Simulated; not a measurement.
## ZrAlZn in the AlB2 type: electron–phonon coupling and resistivity

Symmetry: P-6m2, No. 187, hexagonal system. Conventional cell: a = 4.285 Å, b = 4.285 Å, c = 3.223 Å, α = 90.00°, β = 90.00°, γ = 120.00°. Nearest to Zr lie 6 Al at 2.95 Å and 6 Zn at 2.95 Å and 2 Zr at 3.22 Å. Nearest to Al lie 3 Zn at 2.47 Å and 6 Zr at 2.95 Å. Nearest to Zn lie 3 Al at 2.47 Å and 6 Zr at 2.95 Å. Farther neighbours are not listed.

```xyz
3
Lattice="4.2851 0.0000 0.0000 -2.1426 3.7110 0.0000 0.0000 0.0000 3.2231" Properties=species:S:1:pos:R:3 pbc="T T T"
Zr    0.0000    0.0000    0.0000
Al    0.0000    2.4740    1.6116
Zn    2.1426    1.2370    1.6116
```

| Property | Result |
| --- | --- |
| method | DFT PBEsol, scalar-relativistic, plane waves, PAW; PAW set soft_1 |
| program | unnamed code |
| settings of one run | cutoff 420 eV, 4×4×6 k-mesh, Methfessel-Paxton occupations, smearing width 0.2 eV, 8×8×8 scattering mesh, electron occupations off, 2×2×2 q-mesh, PAW set soft 1 |
| cost | 6 runs, 3.4 min in all on 4 threads of Intel Xeon Platinum 8488C (Sapphire Rapids), shared host (the runs of this entry) |
| notes | The structure was built from a prototype and need not be the compound’s stable phase. The program’s warnings: eigensolver not converged. The resistivity is not converged: the component that moves most changes by 34 % between the two finest meshes at 300 K. The structure is a hand-built model. A finer rung stopped at an imaginary mode of its scattering step, so the stability of the lattice, and with it these numbers, is not settled. In the run quoted no mode is imaginary at the wavevectors of the 2×2×2 mesh; another run of the session found or stopped at an imaginary mode. Only scattering by harmonic phonons counts; impurities, grain boundaries and thermal expansion are left out. The structure was built by hand as an ordered model, and its stability against other phases was not tested. |
| run | PBEsol, q 2×2×2, k 4×4×6, scattering 8×8×8 |
| coupling constant λ | 0.304 |
| log mean phonon energy ħω_log | 13.5 meV |
| states at the Fermi level | 0.493 states/eV/spin/cell |
| resistivity at 300 K | 44.8, 44.8, 21.3 μΩ cm (xx, yy, zz) |
| Drude plasma energy | 2.56, 2.56, 4.82 eV (xx, yy, zz) |
| resistivity times mean free path | 34.9, 34.9, 11.2 × 10⁻¹⁶ Ω m² (xx, yy, zz) |
| Hall coefficient at 300 K | 19, 19, 111 (field along x, y, z) × 10⁻¹¹ m³/C |
| change between its two finest scattering meshes | λ 35 %, resistivity at 300 K 34 % |
| time of that run | 37 s |

On the last rung that gave a resistivity at the base settings (q 2×2×2, k 4×4×6, scattering 8×8×8), ZrAlZn in the AlB2 type has λ = 0.30 and a phonon-limited resistivity of 37.0 μΩ cm at 300 K. Twice the integral of α²F/ω over this curve gives λ = 0.30, half of it from below 14.7 meV.

[Logs are printed without paths, hosts, clocks, repeated set-up lines and the standing remarks that a program may print on its own settings, such as how far it seeks lower states.]

[Hosts, paths, dates, database ids (printed as entryN), source tags and the programs' standing remarks are cut or masked in the printed files.]
